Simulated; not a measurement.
**Gap series from Al(110) / 3.5 Å vacuum / Al(110)**

Aim: how fast does the conductance fall with the vacuum gap, starting from Al(110) / 3.5 Å vacuum / Al(110)?

Main program and level: unnamed code; plane-wave DFT, PBE, PAW files; density and current solved under bias between two reservoirs (Landauer), atoms on ideal sites.

Most raw output is cut from this account.

## 1. The starting structure

The cell holds 34 atoms: 34 Al. Its edges and angles: a = 2.862 Å, b = 4.048 Å, c = 63.298 Å, α = 90.0°, β = 90.0°, γ = 90.0°. It derives from Al. Regions: left lead, 17 atoms (17 Al); right lead, 17 atoms (17 Al). Vacuum lies along c.

## 2. Gap of 3.5 Å

The density is solved on a 7×5 mesh with one point along the slab's normal, since vacuum closes the cell; the transmission takes a finer 14×10 mesh, because tunnelling weighs small parts of the zone. The current is taken at 300 K, and the energy step of 0.036 eV resolves that Fermi function; the density is filled with the wider smearing of 0.1 eV, which the coarser mesh needs. The outer part of each lead acts as a reservoir.

The input, input.yaml:

```yaml
crystal:
  lattice:
    - [2.862347037, 0.0, 0.0]
    - [0.0, 4.04797, 0.0]
    - [0.0, 0.0, 63.2975525926]
  atoms:
    - { symbol: Al, position: [0.0, 0.0, 0.1105887939] }
    - { symbol: Al, position: [0.5, 0.5, 0.1331990444] }
    - { symbol: Al, position: [0.0, 0.0, 0.1558092949] }
    - { symbol: Al, position: [0.5, 0.5, 0.1784195454] }
    - { symbol: Al, position: [0.0, 0.0, 0.2010297958] }
    - { symbol: Al, position: [0.5, 0.5, 0.2236400463] }
    - { symbol: Al, position: [0.0, 0.0, 0.2462502968] }
    - { symbol: Al, position: [0.5, 0.5, 0.2688605472] }
[... 22 atom lines left out ...]
    - { symbol: Al, position: [0.5, 0.5, 0.8215804546] }
    - { symbol: Al, position: [0.0, 0.0, 0.8441907051] }
    - { symbol: Al, position: [0.5, 0.5, 0.8668009556] }
    - { symbol: Al, position: [0.0, 0.0, 0.8894112061] }
kpoints:
  mp_grid: { grid: [7, 5, 1] }
hamiltonian:
  xc: pbe
scf:
  occupations: { method: fermi_dirac, width: 0.1 }
  max_iter: 80
output:
  current_voltage:
    leads: [[7, 9], [24, 26]]
    bias: [0.25, 0.5, 1.0]
    kmesh: [14, 10]
    de: 0.036
    electrode_ends: [16, 17]
  write_potential: true
  write_density: true
  volumetric_format: npy
  elf: true
```

On the command line:

```bash
dft run input.yaml --threads 8 --pin off --max-ram 14336MiB --backend cpu --events-out ev --progress --plain --runs-dir out
```

It took 7.6 min on 8 threads of Arm Neoverse V1, shared host; peak memory 5.7 GiB.

Numbers from this step:

```yaml
free_energy: -18273.0453 eV
energy_at_zero_smearing: -18272.8306 eV
fermi_energy: 5.158 eV
conductance_at_0_v: 4.96e14 S/m²
conductance_at_0_v_per_cell: 0.7416 G₀
current_at_0p25_v: 1.36e-5 A
voltage_drop_at_0p25_v: 0.1732 V
current_at_0p5_v: 2.56e-5 A
voltage_drop_at_0p5_v: 0.3587 V
current_at_1_v: 4.80e-5 A
voltage_drop_at_1_v: 0.7454 V
cell_area: 11.59 Å²
i_v_at_the_lowest_positive_bias_per_cell: 0.6999 G₀
```

Cell area 11.587 Å². The current through one cell, I by bias:

| bias (V) | current through one cell, I (μA) |
| --- | --- |
| 0.000 | 0 |
| 0.250 | 13.6 |
| 0.500 | 25.6 |
| 1.000 | 48.0 |

Curves for up to five of the biases; the window between the two Fermi levels is ±V/2. The transmission per spin, zone mean by energy, zero at the mean Fermi level; read off at these points:

| energy (eV) | 0 V | 0.25 V | 0.5 V | 1 V |
| --- | --- | --- | --- | --- |
| -0.792 | - | - | - | 0.560 |
| -0.684 | - | - | - | 0.569 |
| -0.576 | - | - | - | 0.582 |
| -0.468 | - | - | 0.612 | 0.620 |
| -0.324 | - | 0.645 | 0.623 | 0.628 |
| -0.216 | 0.701 | 0.676 | 0.657 | 0.621 |
| -0.108 | 0.698 | 0.700 | 0.661 | 0.579 |
| -0.036 | 0.752 | 0.713 | 0.680 | 0.581 |
| 0.000 | 0.749 | 0.698 | 0.654 | 0.569 |
| 0.108 | 0.795 | 0.701 | 0.641 | 0.601 |
| 0.144 | 0.828 | 0.751 | 0.653 | 0.591 |
| 0.216 | 0.800 | 0.754 | 0.684 | 0.610 |
| 0.324 | - | 0.770 | 0.738 | 0.657 |
| 0.468 | - | - | 0.690 | 0.696 |
| 0.576 | - | - | - | 0.719 |
| 0.684 | - | - | - | 0.712 |
| 0.792 | - | - | - | 0.759 |

The open channels of the leads at 0 V, zone mean by energy, zero at the Fermi level:

| energy (eV) | channels left | channels right |
| --- | --- | --- |
| -0.288 | 2.08 | 2.08 |
| -0.252 | 2.11 | 2.11 |
| -0.216 | 2.15 | 2.15 |
| -0.180 | 2.12 | 2.12 |
| -0.144 | 2.09 | 2.09 |
| -0.108 | 2.08 | 2.08 |
| -0.072 | 2.11 | 2.11 |
| -0.036 | 2.16 | 2.16 |
| 0.000 | 2.22 | 2.22 |
| 0.036 | 2.22 | 2.22 |
| 0.072 | 2.34 | 2.34 |
| 0.108 | 2.31 | 2.31 |
| 0.144 | 2.38 | 2.38 |
| 0.180 | 2.32 | 2.32 |
| 0.216 | 2.34 | 2.34 |
| 0.252 | 2.31 | 2.31 |
| 0.288 | 2.19 | 2.19 |

The Hartree potential energy less that at 0 V, planar mean by z:

| z (Å) | 0.25 V (eV) | 0.5 V (eV) | 1 V (eV) |
| --- | --- | --- | --- |
| 0.0 | -0.00503 | -0.00871 | -0.00776 |
| 2.5 | 0.0525 | 0.107 | 0.224 |
| 5.0 | 0.107 | 0.216 | 0.440 |
| 7.5 | 0.121 | 0.244 | 0.490 |
| 10.0 | 0.119 | 0.239 | 0.482 |
| 12.5 | 0.112 | 0.226 | 0.458 |
| 15.0 | 0.104 | 0.213 | 0.436 |
| 17.5 | 0.0977 | 0.199 | 0.407 |
| 20.0 | 0.0898 | 0.183 | 0.378 |
| 22.5 | 0.0854 | 0.180 | 0.375 |
| 25.0 | 0.0841 | 0.174 | 0.368 |
| 27.5 | 0.0719 | 0.153 | 0.317 |
| 30.0 | 0.0641 | 0.134 | 0.280 |
| 32.5 | -0.0441 | -0.109 | -0.262 |
| 35.0 | -0.0620 | -0.137 | -0.315 |
| 37.5 | -0.0745 | -0.155 | -0.334 |
| 40.0 | -0.0777 | -0.163 | -0.349 |
| 42.5 | -0.0874 | -0.180 | -0.374 |
| 45.0 | -0.0916 | -0.185 | -0.378 |
| 47.5 | -0.0999 | -0.202 | -0.408 |
| 50.0 | -0.112 | -0.224 | -0.449 |
| 52.5 | -0.115 | -0.230 | -0.461 |
| 55.0 | -0.120 | -0.240 | -0.481 |
| 57.5 | -0.123 | -0.245 | -0.486 |
| 60.0 | -0.0807 | -0.161 | -0.314 |
| 62.5 | -0.0234 | -0.0457 | -0.0819 |

Valence density in the ca plane at fractional y = 0.000, with atoms of Al within 0.2 Å of it. It is the smooth field of the valence electrons, not physical close to the nuclei.

Ten even steps from '0' (0.00 e/Å³) to '9' (0.22 e/Å³), each cell a mean:
```
48989743489897435898973359988633574200000000
78878876787788767877887688778877863100000000
97666899976568998766789987656899853100000000
87555789865557898655679976556799752100000000
87656799875567998755689986556899852100000000
88767888887678888866788888667889863100000000
58888854688887546888975469888755674100000000
37999733489996334899963359999533564200000000
```
Columns run along c (16.0 Å, from fractional 0.72 to 0.97 of the cell), rows up along a (2.9 Å). Atoms in or near the plane, at fractional coordinates: Al at (0.75, 0.00), Al at (0.80, 0.00), Al at (0.84, 0.00), Al at (0.89, 0.00).

ELF in the ca plane at fractional y = 0.000, with atoms of Al within 0.2 Å of it. It is the smooth field of the valence electrons, not physical close to the nuclei.

Values, 5 rows by 16 columns, each cell a mean:
```
0.35 0.54 0.13 0.41 0.50 0.11 0.46 0.47 0.11 0.53 0.36 0.31 0.83 0.40 0.04 0.00
0.47 0.36 0.54 0.45 0.38 0.55 0.40 0.43 0.53 0.38 0.42 0.77 0.73 0.25 0.02 0.00
0.43 0.28 0.58 0.39 0.30 0.60 0.34 0.37 0.57 0.30 0.37 0.79 0.66 0.19 0.02 0.00
0.45 0.43 0.41 0.46 0.43 0.40 0.44 0.47 0.39 0.44 0.42 0.64 0.78 0.30 0.03 0.00
0.32 0.58 0.13 0.39 0.51 0.11 0.45 0.45 0.11 0.55 0.34 0.32 0.83 0.43 0.04 0.00
```
Columns run along c (16.0 Å, from fractional 0.72 to 0.97 of the cell), rows up along a (2.9 Å). Atoms in or near the plane, at fractional coordinates: Al at (0.75, 0.00), Al at (0.80, 0.00), Al at (0.84, 0.00), Al at (0.89, 0.00).

Electrostatic potential energy in the ca plane at fractional y = 0.000, with atoms of Al within 0.2 Å of it. With pseudopotentials it is smooth inside the atoms' cores, unlike the true potential.

Ten even steps from '0' (-12 eV) to '9' (9 eV), each cell a mean:
```
10575024116740240167403402673033027999999999
03787300047862000478620015785100158999999999
57888644578886445788864457887644679999999999
78898877789988777899887778998877889999999999
67898766688987666889876678898766789999999999
25787511258874112688741136887311368999999999
01676101026750010377501103774011047999999999
30575035205740451167304511672055027899999999
```
Columns run along c (16.0 Å, from fractional 0.72 to 0.97 of the cell; values clipped at the 3rd and 97th percentile), rows up along a (2.9 Å). Atoms in or near the plane, at fractional coordinates: Al at (0.75, 0.00), Al at (0.80, 0.00), Al at (0.84, 0.00), Al at (0.89, 0.00).

I/V at 0.25 V is 0.6999 G0 per cell.

By hand: at 1 V the transmission averages 0.618 per spin between −V/2 and V/2, so I ≈ G0 T V = 7.748×10⁻⁵ S × 0.618 × 1 V = 4.8e-5 A, against 4.8e-5 A from the program's sum.

## 3. The sweep at 4.5 Å, gap 4.5 A, plane to plane

The electrodes are moved to 4.5 Å; the physical settings stay.

The cell differs from the one that the last finished run ended in (c 63.298 → 64.298 Å).

The input, input.yaml:

```yaml
crystal:
  lattice:
    - [2.862347037, 0.0, 0.0]
    - [0.0, 4.04797, 0.0]
    - [0.0, 0.0, 64.2975525926]
  atoms:
    - { symbol: Al, position: [0.0, 0.0, 0.1088688405] }
    - { symbol: Al, position: [0.5, 0.5, 0.1311274408] }
    - { symbol: Al, position: [0.0, 0.0, 0.153386041] }
    - { symbol: Al, position: [0.5, 0.5, 0.1756446412] }
    - { symbol: Al, position: [0.0, 0.0, 0.1979032414] }
    - { symbol: Al, position: [0.5, 0.5, 0.2201618417] }
    - { symbol: Al, position: [0.0, 0.0, 0.2424204419] }
    - { symbol: Al, position: [0.5, 0.5, 0.2646790421] }
[... 22 atom lines left out ...]
    - { symbol: Al, position: [0.5, 0.5, 0.8243553588] }
    - { symbol: Al, position: [0.0, 0.0, 0.846613959] }
    - { symbol: Al, position: [0.5, 0.5, 0.8688725592] }
    - { symbol: Al, position: [0.0, 0.0, 0.8911311595] }
kpoints:
  mp_grid: { grid: [7, 5, 1] }
hamiltonian:
  xc: pbe
scf:
  occupations: { method: fermi_dirac, width: 0.1 }
  max_iter: 80
output:
  current_voltage:
    leads: [[7, 9], [24, 26]]
    bias: [0.25, 0.5, 1.0]
    kmesh: [14, 10]
    de: 0.036
    electrode_ends: [16, 17]
  write_potential: true
  write_density: true
  volumetric_format: npy
```

It took 7.9 min on 8 threads; peak memory 5.6 GiB.

This step gave:

```
free energy                               : -18272.7439 eV
energy at zero smearing                   : -18272.5280 eV
Fermi energy                              : 5.029 eV
conductance at 0 V                        : 1.90e14 S/m²
conductance at 0 V per cell               : 0.2837 G₀
current at 0.25 V                         : 4.62e-6 A
voltage drop at 0.25 V                    : 0.2221 V
current at 0.5 V                          : 8.07e-6 A
voltage drop at 0.5 V                     : 0.4562 V
current at 1 V                            : 1.51e-5 A
voltage drop at 1 V                       : 0.9272 V
I/V at the lowest positive bias, per cell : 0.2387 G₀
```

Cell area 11.587 Å². The current through one cell, I by bias:

| bias (V) | current through one cell, I (μA) |
| --- | --- |
| 0.000 | 0 |
| 0.250 | 4.62 |
| 0.500 | 8.07 |
| 1.000 | 15.1 |

I/V at 0.25 V is 0.2387 G0 per cell, against 0.6999 at 3.5 Å.

## 4. Gap of 5.5 Å, plane to plane

The gap changes to 5.5 Å.

The cell differs from the one that the last finished run ended in (c 64.298 → 65.298 Å).

The input, input.yaml:

```yaml
crystal:
  lattice:
    - [2.862347037, 0.0, 0.0]
    - [0.0, 4.04797, 0.0]
    - [0.0, 0.0, 65.2975525926]
  atoms:
    - { symbol: Al, position: [0.0, 0.0, 0.1072015676] }
    - { symbol: Al, position: [0.5, 0.5, 0.1291192883] }
    - { symbol: Al, position: [0.0, 0.0, 0.151037009] }
    - { symbol: Al, position: [0.5, 0.5, 0.1729547297] }
    - { symbol: Al, position: [0.0, 0.0, 0.1948724503] }
    - { symbol: Al, position: [0.5, 0.5, 0.216790171] }
    - { symbol: Al, position: [0.0, 0.0, 0.2387078917] }
    - { symbol: Al, position: [0.5, 0.5, 0.2606256124] }
[... 22 atom lines left out ...]
    - { symbol: Al, position: [0.5, 0.5, 0.8270452703] }
    - { symbol: Al, position: [0.0, 0.0, 0.848962991] }
    - { symbol: Al, position: [0.5, 0.5, 0.8708807117] }
    - { symbol: Al, position: [0.0, 0.0, 0.8927984324] }
kpoints:
  mp_grid: { grid: [7, 5, 1] }
hamiltonian:
  xc: pbe
scf:
  occupations: { method: fermi_dirac, width: 0.1 }
  max_iter: 80
output:
  current_voltage:
    leads: [[7, 9], [24, 26]]
    bias: [0.25, 0.5, 1.0]
    kmesh: [14, 10]
    de: 0.036
    electrode_ends: [16, 17]
  write_potential: true
  write_density: true
  volumetric_format: npy
```

Elapsed: 8.1 min, on 8 threads; peak memory 5.6 GiB.

Numbers from this step:

| Quantity | Value |
| --- | --- |
| free energy | -18272.6828 eV |
| energy at zero smearing | -18272.4674 eV |
| Fermi energy | 4.897 eV |
| conductance at 0 V | 4.29e13 S/m² |
| conductance at 0 V per cell | 0.06416 G₀ |
| current at 0.25 V | 8.30e-7 A |
| voltage drop at 0.25 V | 0.2442 V |
| current at 0.5 V | 1.43e-6 A |
| voltage drop at 0.5 V | 0.4908 V |
| current at 1 V | 2.79e-6 A |
| voltage drop at 1 V | 0.9844 V |
| I/V at the lowest positive bias, per cell | 0.04284 G₀ |

Cell area 11.587 Å². Current through one cell, I against bias:

| bias (V) | current through one cell, I (μA) |
| --- | --- |
| 0.000 | 0 |
| 0.250 | 0.830 |
| 0.500 | 1.43 |
| 1.000 | 2.79 |

I/V at 0.25 V is 0.04284 G0 per cell, against 0.2387 at 4.5 Å. The conductance at 0 V is 1.5 times that: the 0 V transmission averaged over ±0.125 eV is 0.056; the step from there to 0.043 is the change of the transmission under bias.

## 5. Gap of 6.5 Å, plane to plane

The electrodes are moved to 6.5 Å; the physical settings stay.

The cell differs from the one that the last finished run ended in (c 65.298 → 66.298 Å).

The input, input.yaml:

```yaml
crystal:
  lattice:
    - [2.862347037, 0.0, 0.0]
    - [0.0, 4.04797, 0.0]
    - [0.0, 0.0, 66.2975525926]
  atoms:
    - { symbol: Al, position: [0.0, 0.0, 0.1055845914] }
    - { symbol: Al, position: [0.5, 0.5, 0.1271717158] }
    - { symbol: Al, position: [0.0, 0.0, 0.1487588403] }
    - { symbol: Al, position: [0.5, 0.5, 0.1703459647] }
    - { symbol: Al, position: [0.0, 0.0, 0.1919330892] }
    - { symbol: Al, position: [0.5, 0.5, 0.2135202136] }
    - { symbol: Al, position: [0.0, 0.0, 0.2351073381] }
    - { symbol: Al, position: [0.5, 0.5, 0.2566944625] }
[... 22 atom lines left out ...]
    - { symbol: Al, position: [0.5, 0.5, 0.8296540353] }
    - { symbol: Al, position: [0.0, 0.0, 0.8512411597] }
    - { symbol: Al, position: [0.5, 0.5, 0.8728282842] }
    - { symbol: Al, position: [0.0, 0.0, 0.8944154086] }
kpoints:
  mp_grid: { grid: [7, 5, 1] }
hamiltonian:
  xc: pbe
scf:
  occupations: { method: fermi_dirac, width: 0.1 }
  max_iter: 80
output:
  current_voltage:
    leads: [[7, 9], [24, 26]]
    bias: [0.25, 0.5, 1.0]
    kmesh: [14, 10]
    de: 0.036
    electrode_ends: [16, 17]
  write_potential: true
  write_density: true
  volumetric_format: npy
```

Elapsed: 7.8 min, on 8 threads; peak memory 5.8 GiB.

This step gave:

- free energy: -18272.6728 eV
- energy at zero smearing: -18272.4574 eV
- Fermi energy: 4.764 eV
- conductance at 0 V: 1.22e13 S/m²
- conductance at 0 V per cell: 0.01827 G₀
- current at 0.25 V: 1.25e-7 A
- voltage drop at 0.25 V: 0.2481 V
- current at 0.5 V: 2.21e-7 A
- voltage drop at 0.5 V: 0.4966 V
- current at 1 V: 4.46e-7 A
- voltage drop at 1 V: 0.9940 V
- I/V at the lowest positive bias, per cell: 0.006438 G₀

Cell area 11.587 Å². Table of current through one cell, I by bias:

| bias (V) | current through one cell, I (nA) |
| --- | --- |
| 0.000 | 0 |
| 0.250 | 125 |
| 0.500 | 221 |
| 1.000 | 446 |

I/V at 0.25 V is 0.006438 G0 per cell, against 0.04284 at 5.5 Å. The conductance at 0 V is 2.8 times that: the program adds narrow levels between its energy steps, which lift the value at 0 V over the thermal mean of the listed points, 0.014, and weigh less under bias.

By hand for the two widest gaps: β = ln(0.0428/0.00644) / (6.5 − 5.5) Å = 1.90 Å⁻¹, and ħ²β²/8m = 0.9525 eV Å² × β² = 3.42 eV.

## 6. The ladder

Times are for 8 threads of Arm Neoverse V1, shared host. The runs compared:

| no. | gap (A, plane to plane) | I/V at the lowest positive bias, per cell (G₀) | current at 0.25 V (A) | current at 0.5 V (A) | time | memory (GiB) |
| --- | --- | --- | --- | --- | --- | --- |
| 1 | 3.5 | 0.6999 | 1.36e-5 | 2.56e-5 | 7.6 min | 5.7 |
| 2 | 4.5 | 0.2387 | 4.62e-6 | 8.07e-6 | 7.9 min | 5.6 |
| 3 | 5.5 | 0.04284 | 8.30e-7 | 1.43e-6 | 8.1 min | 5.6 |
| 4 | 6.5 | 0.006438 | 1.25e-7 | 2.21e-7 | 7.8 min | 5.8 |

The runs together. The transmission per spin at 0 V, zone mean by energy, zero at the Fermi level:

| energy (eV) | 3.5 | 4.5 | 5.5 | 6.5 |
| --- | --- | --- | --- | --- |
| -0.288 | 0.700 | 0.197 | 0.0305 | 0.00419 |
| -0.252 | 0.701 | 0.201 | 0.0320 | 0.00439 |
| -0.216 | 0.701 | 0.213 | 0.0330 | 0.00463 |
| -0.180 | 0.695 | 0.232 | 0.0355 | 0.00494 |
| -0.144 | 0.692 | 0.235 | 0.0438 | 0.00569 |
| -0.108 | 0.698 | 0.236 | 0.0739 | 0.0112 |
| -0.072 | 0.715 | 0.265 | 0.0477 | 0.00664 |
| -0.036 | 0.752 | 0.275 | 0.0564 | 0.0211 |
| 0.000 | 0.749 | 0.291 | 0.0666 | 0.0188 |
| 0.036 | 0.724 | 0.288 | 0.0487 | 0.00692 |
| 0.072 | 0.759 | 0.290 | 0.0484 | 0.00710 |
| 0.108 | 0.795 | 0.315 | 0.0482 | 0.00760 |
| 0.144 | 0.828 | 0.279 | 0.0490 | 0.00732 |
| 0.180 | 0.827 | 0.267 | 0.0632 | 0.00869 |
| 0.216 | 0.800 | 0.281 | 0.0821 | 0.0157 |
| 0.252 | 0.772 | 0.257 | 0.0720 | 0.0199 |
| 0.288 | 0.758 | 0.249 | 0.0512 | 0.00712 |

## 7. What came out

* I/V at 0.25 V, gap 3.5 Å: 0.6999 G0 per cell
* I/V at 0.25 V, gap 4.5 Å: 0.2387 G0 per cell
* I/V at 0.25 V, gap 5.5 Å: 0.04284 G0 per cell
* I/V at 0.25 V, gap 6.5 Å: 0.006438 G0 per cell
* decay constant β over all gaps: 1.58 Å⁻¹
* decay constant β between the two widest gaps: 1.90 Å⁻¹
* apparent barrier ħ²β²/8m from the widest gaps: 3.42 eV

What this shows: Between the two widest gaps the current (at 0.25 V) falls by a factor of 6.7 per ångström (β = 1.9 Å⁻¹), an apparent barrier of 3.4 eV. The gaps are counted from plane to plane of nuclei. Over all gaps β is 1.6 Å⁻¹, lower, since the current saturates towards contact (0.70 G0 per cell at 3.5 Å). An apparent barrier under the work function is expected while the two surface potentials overlap. The conductance at 0 V is 1.5 times I/V at 5.5 Å and 2.8 times I/V at 6.5 Å. At 6.5 Å the program adds narrow levels between its energy steps, which lift the value at 0 V over the thermal mean of the listed points, 0.014, and weigh less under bias. The decay is taken from the current. At 1 V the share of the bias that falls between the cuts in the two leads rises from 75 % at 3.5 Å to 99.4 % at 6.5 Å. On every other k-point the current at 6.5 Å differs by up to 17 % (at 0.25 V), so the mesh isn't converged.

[Logs are printed without paths, hosts, clocks, repeated set-up lines and the standing remarks that a program may print on its own settings, such as how far it seeks lower states.]

[Hosts, paths, dates, database ids (printed as entryN), source tags and the programs' standing remarks are cut or masked in the printed files.]
